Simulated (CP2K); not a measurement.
# Near-edge X-ray absorption of fluoroacetonitrile by TDDFT, part 3 of 3

Wanted: line positions and strengths at the C K and N K edges of fluoroacetonitrile.

CP2K 2026.2; core excitations of fluoroacetonitrile by linear-response TDDFT with core-valence separation.

So far. Step 8 (Another functional, N K edge): For N1 the rule picks another line of the list in the two runs, so no shift is given. Step 9 (Another basis, C K edge): Against PBEh(45%) in aug-cc-pVTZ, the leading lines move by +0.09 eV (C2, to 281.76) and +0.01 eV (C3, to 284.66).

### Step 10. Another basis, N K edge

Level of this step: core excitations by linear-response TDDFT with core-valence separation, all-electron GAPW, PBEh(45%) (CP2K).

Changed: basis from aug-cc-pVTZ to pc-2.

The input, run.inp:

```
&GLOBAL
  PROJECT mol
  RUN_TYPE ENERGY
  PRINT_LEVEL LOW
  PREFERRED_DIAG_LIBRARY SCALAPACK
&END GLOBAL
&FORCE_EVAL
  &DFT
    BASIS_SET_FILE_NAME EMSL_BASIS_SETS
    POTENTIAL_FILE_NAME POTENTIAL
    AUTO_BASIS RI_XAS MEDIUM
    CHARGE 0
    &MGRID
      CUTOFF 300
      REL_CUTOFF 50
      NGRIDS 5
    &END MGRID
    &QS
      METHOD GAPW
    &END QS
    &POISSON
      PERIODIC NONE
      PSOLVER WAVELET
    &END POISSON
    &SCF
      SCF_GUESS ATOMIC
      EPS_SCF 1.0E-07
      MAX_SCF 60
    &END SCF
    &XC
      &XC_FUNCTIONAL
        &HYB_GGA_XC_PBEH
          _BETA 0.45
        &END HYB_GGA_XC_PBEH
      &END XC_FUNCTIONAL
      &HF
        FRACTION 0.45
        &MEMORY
          MAX_MEMORY 4800
        &END MEMORY
      &END HF
    &END XC
    &XAS_TDP
      &DONOR_STATES
        DEFINE_EXCITED BY_INDEX
        ATOM_LIST 1
        STATE_TYPES 1s
        N_SEARCH 4
        LOCALIZE
      &END DONOR_STATES
      TAMM_DANCOFF T
      N_EXCITED 30
      GRID N 150 200
      &KERNEL
        RI_REGION 3
        &XC_FUNCTIONAL
          &HYB_GGA_XC_PBEH
            _BETA 0.45
          &END HYB_GGA_XC_PBEH
        &END XC_FUNCTIONAL
        &EXACT_EXCHANGE
          FRACTION 0.45
        &END EXACT_EXCHANGE
      &END KERNEL
    &END XAS_TDP
    &LOCALIZE
    &END LOCALIZE
  &END DFT
  &SUBSYS
    &CELL
      ABC 12 12 12
      PERIODIC NONE
    &END CELL
    &TOPOLOGY
      &CENTER_COORDINATES
      &END CENTER_COORDINATES
    &END TOPOLOGY
    &COORD
      N     2.148267    0.116848   -0.008736
      C     0.989458    0.019353   -0.002993
      C    -0.470110   -0.086536    0.008563
      F    -1.038759    1.185351   -0.147835
      H    -0.813830   -0.505876    0.966119
      H    -0.815026   -0.729140   -0.815119
    &END COORD
    &KIND N
      BASIS_SET pc-2
      POTENTIAL ALL
    &END KIND
    &KIND C
      BASIS_SET pc-2
      POTENTIAL ALL
    &END KIND
    &KIND F
      BASIS_SET pc-2
      POTENTIAL ALL
    &END KIND
    &KIND H
      BASIS_SET pc-2
      POTENTIAL ALL
    &END KIND
  &END SUBSYS
&END FORCE_EVAL
```

Launch:

```
> OMP_NUM_THREADS=2 cp2k.psmp -i run.inp -o run.out
```

Numbers of over 12 decimals in the logs are rounded to 6 here.

What it wrote:

```text
 [... SCF ...]
 Total energy:                                              -231.817841
 [...]
  # Start of calculations for donor state of type 1s for atom   1 of kind N
    The following localized MO(s) have been associated with the donor state(s)
    based on the overlap with the components of a minimal STO basis:
                                             Spin   MO index     overlap(sum)
                                                1          2          0.99881
    The next best overlap for spin 1 is 0.00000 for MO with index    1
    Mulliken population analysis retricted to the associated MO(s) yields:
                                                  Spin  MO index     charge
                                                     1         2      0.999
    Calculations done:
    First singlet XAS excitation energy (eV):                394.730598
  !===========================================================================!
  !     End of TDDFPT driven X-rays absorption spectroscopy calculations      !
  !===========================================================================!
 ENERGY| Total FORCE_EVAL ( QS ) energy [hartree]           -231.817841
```

Run time: 44 s. Hardware: 2 threads of Arm Neoverse V1, shared host; peak memory 1.4 GiB.

Against PBEh(45%) in aug-cc-pVTZ, the leading line moves by -0.01 eV, to 394.73 eV.

| atom | energy (eV) | states | strength, one atom |
| --- | --- | --- | --- |
| N1 (bonded to C) | 394.73 | 1 | 0.0583 |
|  | 395.47 | 1 | 0.0578 |
|  | 399.46 | 1 | 0.0023 |
|  | 402.12 | 1 | 0.0026 |

### Step 11. Another basis, C K edge

Changed: basis from aug-cc-pVTZ to aug-cc-pVDZ.

The input, run.inp:

```
&GLOBAL
  PROJECT mol
  RUN_TYPE ENERGY
  PRINT_LEVEL LOW
  PREFERRED_DIAG_LIBRARY SCALAPACK
&END GLOBAL
&FORCE_EVAL
  &DFT
    BASIS_SET_FILE_NAME EMSL_BASIS_SETS
    POTENTIAL_FILE_NAME POTENTIAL
    AUTO_BASIS RI_XAS MEDIUM
    CHARGE 0
    &MGRID
      CUTOFF 300
      REL_CUTOFF 50
      NGRIDS 5
    &END MGRID
    &QS
      METHOD GAPW
    &END QS
    &POISSON
      PERIODIC NONE
      PSOLVER WAVELET
    &END POISSON
    &SCF
      SCF_GUESS ATOMIC
      EPS_SCF 1.0E-07
      MAX_SCF 60
    &END SCF
    &XC
      &XC_FUNCTIONAL
        &HYB_GGA_XC_PBEH
          _BETA 0.45
        &END HYB_GGA_XC_PBEH
      &END XC_FUNCTIONAL
      &HF
        FRACTION 0.45
        &MEMORY
          MAX_MEMORY 4800
        &END MEMORY
      &END HF
    &END XC
    &XAS_TDP
      &DONOR_STATES
        DEFINE_EXCITED BY_INDEX
        ATOM_LIST 2 3
        STATE_TYPES 1s 1s
        N_SEARCH 4
        LOCALIZE
      &END DONOR_STATES
      TAMM_DANCOFF T
      N_EXCITED 30
      GRID C 150 200
      &KERNEL
        RI_REGION 3
        &XC_FUNCTIONAL
          &HYB_GGA_XC_PBEH
            _BETA 0.45
          &END HYB_GGA_XC_PBEH
        &END XC_FUNCTIONAL
        &EXACT_EXCHANGE
          FRACTION 0.45
        &END EXACT_EXCHANGE
      &END KERNEL
    &END XAS_TDP
    &LOCALIZE
    &END LOCALIZE
  &END DFT
  &SUBSYS
    &CELL
      ABC 12 12 12
      PERIODIC NONE
    &END CELL
    &TOPOLOGY
      &CENTER_COORDINATES
      &END CENTER_COORDINATES
    &END TOPOLOGY
    &COORD
      N     2.148267    0.116848   -0.008736
      C     0.989458    0.019353   -0.002993
      C    -0.470110   -0.086536    0.008563
      F    -1.038759    1.185351   -0.147835
      H    -0.813830   -0.505876    0.966119
      H    -0.815026   -0.729140   -0.815119
    &END COORD
    &KIND N
      BASIS_SET aug-cc-pVDZ
      POTENTIAL ALL
    &END KIND
    &KIND C
      BASIS_SET aug-cc-pVDZ
      POTENTIAL ALL
    &END KIND
    &KIND F
      BASIS_SET aug-cc-pVDZ
      POTENTIAL ALL
    &END KIND
    &KIND H
      BASIS_SET aug-cc-pVDZ
      POTENTIAL ALL
    &END KIND
  &END SUBSYS
&END FORCE_EVAL
```

What it wrote:

```text
 [... SCF ...]
 Total energy:                                              -231.756253
 [...]
  # Start of calculations for donor state of type 1s for atom   2 of kind C
    The following localized MO(s) have been associated with the donor state(s)
    based on the overlap with the components of a minimal STO basis:
                                             Spin   MO index     overlap(sum)
                                                1          4          0.99656
[...]
Mulliken population analysis retricted to the associated MO(s) yields:
                                                  Spin  MO index     charge
                                                     1         3      0.994
    Calculations done:
    First singlet XAS excitation energy (eV):                284.928713
  !===========================================================================!
  !     End of TDDFPT driven X-rays absorption spectroscopy calculations      !
  !===========================================================================!
 ENERGY| Total FORCE_EVAL ( QS ) energy [hartree]           -231.756253
```

Wall time 45 s (2 threads); peak memory 1.2 GiB; 74 s of CPU time.

Against PBEh(45%) in aug-cc-pVTZ, the leading lines move by +0.40 eV (C2, to 282.07) and +0.28 eV (C3, to 284.93).

| atom | energy (eV) | states | strength, one atom |
| --- | --- | --- | --- |
| C2 (bonded to C and N) | 282.07 | 1 | 0.0448 |
|  | 282.53 | 1 | 0.0567 |
|  | 286.75 | 1 | 0.0143 |
|  | 287.67 | 1 | 0.0076 |
| C3 (bonded to C, F and 2 H) | 284.93 | 1 | 0.0405 |
|  | 287.07 | 1 | 0.0138 |
|  | 287.26 | 1 | 0.0032 |
|  | 288.40 | 1 | 0.0178 |

### Step 12. The C K edge level by level

| level | exact exchange (%) | C2 (eV) | C3 (eV) |
| --- | --- | --- | --- |
| PBEh(45%) | 45 | 281.67 | 284.65 |
| BHandHLYP | 50 | 283.64 | 286.71 |
| PBEh(45%) + GW2X | 45 | 287.02 | 290.28 |

Leading lines.

### Step 13. The N K edge level by level

| level | exact exchange (%) | N1 (eV) |
| --- | --- | --- |
| PBE | 0 | 379.62* |
| PBEh(45%) | 45 | 394.74 |
| PBEh(45%) + GW2X | 45 | 398.57 |

Leading lines; a star marks one with a weaker line over the strength cut below it.

### Step 14. Results

```
C 1s ionisation energy, PBEh(45%) + GW2X  : C2 292.87 and C3 295.38 eV
N 1s ionisation energy, PBEh(45%) + GW2X  : N1 404.88 eV
C K edge, leading lines, PBEh(45%) + GW2X : C2 287.02 eV and C3 290.28 eV
N K edge, leading lines, PBEh(45%) + GW2X : N1 398.57 eV
```

What this shows: At the C K edge the leading line of C2 moves from 281.7 eV (PBEh(45%)) to 283.6 eV (BHandHLYP); with GW2X it lies at 287.0 eV (PBEh(45%)). At PBEh(45%) + GW2X the leading lines run from C2 (bonded to C and N) to C3 (bonded to C, F and 2 H) over 3.26 eV. Lines are vertical, at one geometry, with no vibrational structure. GW2X ionisation energies and lines can be off by 1 to 2 eV either way, and a good line position may hide errors that cancel. These values hold no scalar relativity, about 0.1 eV for C 1s. Rydberg lines, and the discretised continuum above threshold, depend on the basis and the box.

[Banner, clock and machine lines of the logs are left out without a mark of their own.]

[Logs are printed without paths, hosts, clocks, repeated set-up lines and the standing remarks that a program may print on its own settings, such as how far it seeks lower states.]

[Hosts, paths, dates, database ids (printed as entryN), source tags and the programs' standing remarks are cut or masked in the printed files.]
